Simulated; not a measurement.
# Simulated STM of Cu(100)-c(2x2)-Te, hollow site, part 2 of 3

What would an STM show on Cu(100)-c(2x2)-Te, hollow site at several biases?

Plane-wave DFT, PBE, built-in PAW (the session's first sound run).

So far, work function, upper face (eV): step 2 (relaxing the slab) 4.42.

### 3. Band densities for the images

This step: plane-wave DFT, PBE, built-in PAW; Tersoff-Hamann images.

In the Tersoff-Hamann model the current follows the density of the states between the Fermi level and the bias, at the tip's place. That density is a faint tail, so the mesh is dense, empty bands are added and converged tightly, and narrow windows give the spectrum.

File input.yaml:

```yaml
crystal:
  lattice:
    - [3.61, 0.0, 0.0]
    - [0.0, 3.61, 0.0]
    - [0.0, 0.0, 24.4943208026]
  atoms:
    - { symbol: Cu, position: [0.0, 0.5, 0.3470192159] }
    - { symbol: Cu, position: [0.5, 0.0, 0.3470192159] }
    - { symbol: Cu, position: [0.0, 0.0, 0.4207097671] }
    - { symbol: Cu, position: [0.5, 0.5, 0.4207097671] }
    - { symbol: Cu, position: [0.0, 0.5, 0.4947554164] }
    - { symbol: Cu, position: [0.5, 0.0, 0.496485052] }
    - { symbol: Cu, position: [0.0, 0.0, 0.570986802] }
    - { symbol: Cu, position: [0.5, 0.5, 0.570986802] }
    - { symbol: Te, position: [0.5, 0.0, 0.6497147885] }
kpoints:
  mp_grid: { grid: [16, 16, 1] }
hamiltonian:
  xc: pbe
scf:
  occupations: { method: fermi_dirac, width: 0.05 }
  convergence: { dr2_threshold: 1.0e-09 }
  n_extra_bands: 20
efield:
  axis: 3
  dipole_correction: true
  ramp_position: 0.97
  ramp_width: 0.06
output:
  band_densities:
    - { e_range: [-0.2, 0] }
    - { e_range: [-0.7, 0] }
    - { e_range: [-1.5, 0] }
    - { e_range: [0, 0.2] }
    - { e_range: [0, 0.7] }
    - { e_range: [0, 1.5] }
    - { e_range: [-2.0, -1.8] }
    - { e_range: [-1.8, -1.6] }
    - { e_range: [-1.6, -1.4] }
    - { e_range: [-1.4, -1.2] }
    - { e_range: [-1.2, -1.0] }
    - { e_range: [-1.0, -0.8] }
    - { e_range: [-0.8, -0.6] }
    - { e_range: [-0.6, -0.4] }
    - { e_range: [-0.4, -0.2] }
    - { e_range: [0.2, 0.4] }
    - { e_range: [0.4, 0.6] }
    - { e_range: [0.6, 0.8] }
    - { e_range: [0.8, 1.0] }
    - { e_range: [1.0, 1.2] }
    - { e_range: [1.2, 1.4] }
    - { e_range: [1.4, 1.6] }
    - { e_range: [1.6, 1.8] }
    - { e_range: [1.8, 2.0] }
  band_residual_tolerance: 0.0001
  dos: { projected: true, e_range: [-5, 4] }
  write_potential: true
  write_density: true
  volumetric_format: npy
```

Launch:

```console
> dft run input.yaml --threads 4 --pin off --max-ram 6144MiB --backend cpu --events-out ev --progress --plain --runs-dir out
```

Numbers of over 12 decimals in the logs are rounded to 6 here.

Output:

```text
[...]
Crystal: 9 atoms, lattice volume = 319.212 Å³
Basis set: ecut = 420 eV, 6185 PW (Γ)
Bands: 104, of which v1, the nominal top of the filled ones, is band 84 counted from 1 (83 counted from 0)
Symmetry: 8 space group operations
[...]
k-points: 45 of 256
[...]
SCF iter   1: F=—  HF=-59979.977543 eV  |F-HF|=—  |Δ(HF+E_count)|=         —  Δρ=2.22e-3  dr2=1.11e-1  ethr=1.77e-3  p=0.036 e·Å  D=2.07e-2 V/Å  ΔV_dip=-0.51 eV  dr2_dipole=3.62e-2  V_vac-E_F(+/−)=4.03/4.54 eV  ⟨swp⟩=7.0  Hψ=19585  notcnv=0  defer=320
[...]
SCF iter  14: F=-59979.983082 eV  HF=-59979.983082 eV  |F-HF|=7.13e-10  |Δ(HF+E_count)|=   6.88e-9  Δρ=4.17e-7  dr2=5.94e-10  ethr=1.00e-12  p=0.009 e·Å  D=4.99e-3 V/Å  ΔV_dip=-0.12 eV  dr2_dipole=1.44e-10  V_vac-E_F(+/−)=4.44/4.56 eV  ⟨swp⟩=5.2  Hψ=11736  notcnv=0
SCF 1 converged in 14 iterations: F = -59979.983082 eV  dr2 = 5.94e-10
[...]
WARN: The output density's exchange-correlation potential varies sharply where the density is thin. Do not read a vacuum level from v_tot or v_xc, or from such a field of the output density. On a cell that repeats whose density bears no net charge and no dipole along the vacuum's axis use v_es (v_loc + v_h of the components); under efield.dipole_correction with no amplitude use v_es + v_field, which holds any externa [...]
SCF converged after 14 iterations
Free energy (F): -59979.983082 eV
[...]
Internal energy: -59979.950296 eV  (E = F + TS)
E sigma→0 (E₀):  -59979.966689 eV
Entropy (-TS):   -0.032786 eV (-3.643 meV/atom)
Fermi energy:    3.215329 eV
Dipole field:    D = 0.005007 V/Å  (p = 0.008833 e·Å, saw-weighted, corrected)
Work function:   Φ+ = 4.4394 eV   Φ− = 4.5620 eV
[...]
--- Band table (eV; the first three rows and the last of 45) ---
  k-point 0: bands = [... 80 lower, 1.8130, 2.1856, 3.4023, 3.4023, 3.7269, 5.9271, 5.9271, 6.8102, ... 16 higher]
  k-point 1: bands = [... 80 lower, 1.8173, 2.1493, 3.1380, 3.4534, 3.8295, 5.5789, 6.0187, 6.8846, ... 16 higher]
  k-point 2: bands = [... 80 lower, 2.0559, 2.0873, 2.5727, 3.5851, 4.0989, 4.7990, 6.2823, 6.6503, ... 16 higher]
  k-point 44: bands = [... 80 lower, 1.8835, 2.6873, 2.7213, 2.7213, 2.9798, 2.9894, 3.2151, 3.2151, ... 16 higher]
--- Band densities, each state counted as filled ---
  window                                       electrons  max residual (eV)  cut levels
  e_range: [-0.2, 0]                            0.984375             2.9e-6           0
  e_range: [-0.7, 0]                            2.476562             2.9e-6           0
  e_range: [-1.5, 0]                            8.906250             2.9e-6           0
  e_range: [0, 0.2]                             0.609375             4.3e-5           0
  e_range: [0, 0.7]                             2.195312             5.0e-5           0
  e_range: [0, 1.5]                             4.101562             5.0e-5           0
  e_range: [-2, -1.8]                           6.328125             2.1e-6           0
  e_range: [-1.8, -1.6]                         6.664062             2.6e-6           0
  e_range: [-1.6, -1.4]                         5.898438             2.5e-6           0
  e_range: [-1.4, -1.2]                         1.476562             2.1e-6           0
  e_range: [-1.2, -1]                           0.914062             2.6e-6           0
  e_range: [-1, -0.8]                           1.140625             1.9e-6           0
  e_range: [-0.8, -0.6]                         0.531250             2.4e-6           0
  e_range: [-0.6, -0.4]                         0.726562             2.5e-6           0
  e_range: [-0.4, -0.2]                         0.609375             2.6e-6           0
  e_range: [0.2, 0.4]                           0.625000             4.1e-5           0
  e_range: [0.4, 0.6]                           0.476562             5.0e-5           0
  e_range: [0.6, 0.8]                           1.078125             5.0e-5           0
  e_range: [0.8, 1]                             0.531250             3.6e-5           0
  e_range: [1, 1.2]                             0.281250             2.9e-5           0
  e_range: [1.2, 1.4]                           0.328125             3.9e-5           0
  e_range: [1.4, 1.6]                           0.453125             4.5e-5           0
  e_range: [1.6, 1.8]                           0.625000             4.1e-5           0
  e_range: [1.8, 2]                             0.531250             5.0e-5           0
```

The job ended after 47 s (4 threads of Intel Xeon Platinum 8375C at 2.90GHz (Ice Lake), shared host; peak memory 2 GiB).

This step gave:

```yaml
energy_at_zero_smearing: -59979.9667 eV
work_function_upper_face: 4.439 eV
work_function_lower_face: 4.562 eV
dipole_along_the_normal: 0.008833 e·Å
decay_constant_at_minus_0p2_v: 1.197 Å⁻¹
decay_constant_at_minus_0p7_v: 1.199 Å⁻¹
decay_constant_at_minus_1p5_v: 1.234 Å⁻¹
decay_constant_at_plus_0p2_v: 1.172 Å⁻¹
decay_constant_at_plus_0p7_v: 1.167 Å⁻¹
decay_constant_at_plus_1p5_v: 1.067 Å⁻¹
step_between_the_vacuum_levels: -0.1226 eV
```

Tip height over the top atom over a1 and a2. Constant current at the density 1.111e-04 e/Å^3, sample bias +0.7 V.

Ten even steps from '_' (2.58 Å) to '@' (3.23 Å):
```
++++++**####%%%%@@@@@@@@@@@@@@@@@@@@%%%%####**++++
++++++****##%%%%%%@@@@@@@@@@@@@@@@%%%%%%##****++++
++++++****####%%%%@@@@@@@@@@@@@@@@%%%%####****++++
====++++****####%%%%@@@@@@@@@@@@%%%%####****++++==
======++++**####%%%%%%%%%%%%%%%%%%%%####**++++====
----====++++**######%%%%%%%%%%%%######**++++====--
::----====++++****################****++++====----
::::::--====++++****############****++++====--::::
....::::--====++++****************++++====--::::..
__....::::--====++++++********++++++====--::::....
______..::::--====++++++++++++++++====--::::..____
______....::----====++++++++++++====----::....____
______....::----====++++++++++++====----::....____
______..::::--====++++++++++++++++====--::::..____
__....::::--====++++++********++++++====--::::....
....::::--====++++****************++++====--::::..
::::::--====++++****############****++++====--::::
::----====++++****################****++++====----
----====++++**######%%%%%%%%%%%%######**++++====--
======++++**####%%%%%%%%%%%%%%%%%%%%####**++++====
====++++****####%%%%@@@@@@@@@@@@%%%%####****++++==
++++++****####%%%%@@@@@@@@@@@@@@@@%%%%####****++++
++++++****##%%%%%%@@@@@@@@@@@@@@@@%%%%%%##****++++
++++++**####%%%%@@@@@@@@@@@@@@@@@@@@%%%%####**++++
++++****####%%%%@@@@@@@@@@@@@@@@@@@@%%%%####****++
```
Columns: a1 from 0 to 0.96; rows upwards: a2 from 0 to 0.96.

Tip height over the top atom over a1 and a2. Constant current at the density 2.439e-04 e/Å^3, sample bias +1.5 V.

Ten even steps from '_' (2.67 Å) to '@' (3.20 Å):
```
++++++****####%%@@@@@@@@@@@@@@@@@@@@%%####****++++
++++++****####%%%%@@@@@@@@@@@@@@@@%%%%####****++++
====++++**####%%%%%%@@@@@@@@@@@@%%%%%%####**++++==
======++++**####%%%%%%@@@@@@@@%%%%%%####**++++====
--======++****####%%%%%%%%%%%%%%%%####****++======
------==++++****####%%%%%%%%%%%%####****++++==----
::::----==++++****################****++++==----::
::::::----==++++******########******++++==----::::
......::----====++++************++++====----::....
____....::----====++++++++++++++++====----::....__
______....::----====++++++++++++====----::....____
______....::----======++++++++======----::....____
______....::----======++++++++======----::....____
______....::----====++++++++++++====----::....____
____....::----====++++++++++++++++====----::....__
......::----====++++************++++====----::....
::::::----==++++******########******++++==----::::
::::----==++++****################****++++==----::
------==++++****####%%%%%%%%%%%%####****++++==----
--======++****####%%%%%%%%%%%%%%%%####****++======
======++++**####%%%%%%@@@@@@@@%%%%%%####**++++====
====++++**####%%%%%%@@@@@@@@@@@@%%%%%%####**++++==
++++++****####%%%%@@@@@@@@@@@@@@@@%%%%####****++++
++++++****####%%@@@@@@@@@@@@@@@@@@@@%%####****++++
++++++****##%%%%@@@@@@@@@@@@@@@@@@@@%%%%##****++++
```
Columns: a1 from 0 to 0.96; rows upwards: a2 from 0 to 0.96.

Tip height over the top atom over a1 and a2. Constant current at the density 4.749e-05 e/Å^3, sample bias -0.2 V.

Ten even steps from '_' (2.70 Å) to '@' (3.17 Å):
```
++******####%%%%@@@@@@@@@@@@@@@@@@@@%%%%####******
++++****####%%%%%%@@@@@@@@@@@@@@@@%%%%%%####****++
++++++****####%%%%@@@@@@@@@@@@@@@@%%%%####****++++
++++++++****####%%%%@@@@@@@@@@@@%%%%####****++++++
======++++**######%%%%%%%%%%%%%%%%######**++++====
----====++++**######%%%%%%%%%%%%######**++++====--
------====++++****######%%%%######****++++====----
::::::--====++++****############****++++====--::::
....::::--====++++******####******++++====--::::..
__....::::--====++++************++++====--::::....
______..::----==++++++********++++++==----::..____
______..::::--====++++++****++++++====--::::..____
______..::::--====++++++****++++++====--::::..____
______..::----==++++++********++++++==----::..____
__....::::--====++++************++++====--::::....
....::::--====++++******####******++++====--::::..
::::::--====++++****############****++++====--::::
------====++++****######%%%%######****++++====----
----====++++**######%%%%%%%%%%%%######**++++====--
======++++**######%%%%%%%%%%%%%%%%######**++++====
++++++++****####%%%%@@@@@@@@@@@@%%%%####****++++++
++++++****####%%%%@@@@@@@@@@@@@@@@%%%%####****++++
++++****####%%%%%%@@@@@@@@@@@@@@@@%%%%%%####****++
++******####%%%%@@@@@@@@@@@@@@@@@@@@%%%%####******
********####%%%%@@@@@@@@@@@@@@@@@@@@%%%%####******
```
Columns: a1 from 0 to 0.96; rows upwards: a2 from 0 to 0.96.

Tip height over the top atom over a1 and a2. Constant current at the density 1.226e-04 e/Å^3, sample bias -0.7 V.

Ten even steps from '_' (2.69 Å) to '@' (3.18 Å):
```
++++++****##%%%%@@@@@@@@@@@@@@@@@@@@%%%%##****++++
++++++****####%%%%@@@@@@@@@@@@@@@@%%%%####****++++
++++++++**####%%%%@@@@@@@@@@@@@@@@%%%%####**++++++
====++++****####%%%%%%@@@@@@@@%%%%%%####****++++==
======++++****####%%%%%%%%%%%%%%%%####****++++====
----====++++****####%%%%%%%%%%%%####****++++====--
::------==++++****################****++++==------
::::::----==++++******########******++++==----::::
......::----==++++****************++++==----::....
____....::----==++++++********++++++==----::....__
______..::::--====++++++++++++++++====--::::..____
______....::----====++++++++++++====----::....____
______....::----====++++++++++++====----::....____
______..::::--====++++++++++++++++====--::::..____
____....::----==++++++********++++++==----::....__
......::----==++++****************++++==----::....
::::::----==++++******########******++++==----::::
::------==++++****################****++++==------
----====++++****####%%%%%%%%%%%%####****++++====--
======++++****####%%%%%%%%%%%%%%%%####****++++====
====++++****####%%%%%%@@@@@@@@%%%%%%####****++++==
++++++++**####%%%%@@@@@@@@@@@@@@@@%%%%####**++++++
++++++****####%%%%@@@@@@@@@@@@@@@@%%%%####****++++
++++++****##%%%%@@@@@@@@@@@@@@@@@@@@%%%%##****++++
++++******##%%%%@@@@@@@@@@@@@@@@@@@@%%%%##******++
```
Columns: a1 from 0 to 0.96; rows upwards: a2 from 0 to 0.96.

Density over a1 and a2. Constant height 4.5 Å over the top atom, sample bias +0.2 V.

Ten even steps from '0' (0.67 × 1e-6 e/Å³) to '9' (1.14 × 1e-6 e/Å³):
```
3444566788999999887665444
3344556778999999877655443
3334456678899998876654433
3333455677888888776554333
2223345566777777665543322
2222334556677776655433222
1112233455666666554332211
1111223344555555443322111
0001122334445544433221100
0000112233444444332211000
0000112233344443332211000
0000011223334433322110000
0000011223334433322110000
0000112233344443332211000
0000112233444444332211000
0001122334445544433221100
1111223344555555443322111
1112233455666666554332211
2222334556677776655433222
2223345566777777665543322
3333455677888888776554333
3334456678899998876654433
3344556778999999877655443
3444566788999999887665444
4444566788999999887665444
```
Columns: a1 from 0 to 0.96; rows upwards: a2 from 0 to 0.96.

Local density of states 4 A over the top atom against energy, zero at the Fermi level; values in e/(Å³ eV):

| energy (eV) | mean over the cell | over Te (atom 9) | over Cu (atom 7) |
| --- | --- | --- | --- |
| -1.90 | 3.1e-6 | 4.7e-6 | 3.0e-6 |
| -1.70 | 6.4e-6 | 8.9e-6 | 6.1e-6 |
| -1.50 | 7.7e-6 | 9.9e-6 | 7.5e-6 |
| -1.30 | 1.3e-5 | 1.7e-5 | 1.2e-5 |
| -1.10 | 1.5e-5 | 2.0e-5 | 1.5e-5 |
| -0.90 | 1.2e-5 | 1.8e-5 | 1.1e-5 |
| -0.70 | 1.8e-5 | 2.2e-5 | 1.8e-5 |
| -0.50 | 1.4e-5 | 1.9e-5 | 1.4e-5 |
| -0.30 | 1.4e-5 | 1.9e-5 | 1.3e-5 |
| -0.10 | 2.2e-5 | 2.9e-5 | 2.2e-5 |
| 0.10 | 1.4e-5 | 2.0e-5 | 1.4e-5 |
| 0.30 | 5.1e-6 | 7.3e-6 | 4.9e-6 |
| 0.50 | 1.8e-5 | 2.8e-5 | 1.7e-5 |
| 0.70 | 4.0e-5 | 5.2e-5 | 3.8e-5 |
| 0.90 | 2.6e-5 | 2.8e-5 | 2.6e-5 |
| 1.10 | 1.1e-5 | 1.3e-5 | 1.1e-5 |
| 1.30 | 2.0e-5 | 2.5e-5 | 1.9e-5 |
| 1.50 | 4.4e-5 | 5.9e-5 | 4.3e-5 |
| 1.70 | 5.0e-5 | 6.7e-5 | 4.8e-5 |
| 1.90 | 7.8e-5 | 8.5e-5 | 7.8e-5 |

States from -0.7 to 0 eV. Planar mean of the window's density against height over the top atom:

| height over the top atom (Å) | planar mean of the window's density (e/Å³) |
| --- | --- |
| 1.50 | 0.00383 |
| 1.75 | 0.00220 |
| 2.00 | 0.00125 |
| 2.25 | 7.0e-4 |
| 2.50 | 3.9e-4 |
| 2.75 | 2.2e-4 |
| 3.00 | 1.2e-4 |
| 3.25 | 6.8e-5 |
| 3.50 | 3.8e-5 |
| 3.75 | 2.1e-5 |
| 4.00 | 1.1e-5 |
| 4.25 | 6.2e-6 |
| 4.50 | 3.4e-6 |
| 4.75 | 1.9e-6 |
| 5.00 | 1.0e-6 |
| 5.25 | 5.5e-7 |
| 5.50 | 3.0e-7 |
| 5.75 | 1.6e-7 |
| 6.00 | 9.0e-8 |
| 6.25 | 4.9e-8 |
| 6.50 | 2.7e-8 |
| 6.75 | 1.5e-8 |
| 7.00 | 8.2e-9 |

(Continued in part 3 of 3.)

[Logs are printed without paths, hosts, clocks, repeated set-up lines and the standing remarks that a program may print on its own settings, such as how far it seeks lower states.]

[Hosts, paths, dates, database ids (printed as entryN), source tags and the programs' standing remarks are cut or masked in the printed files.]
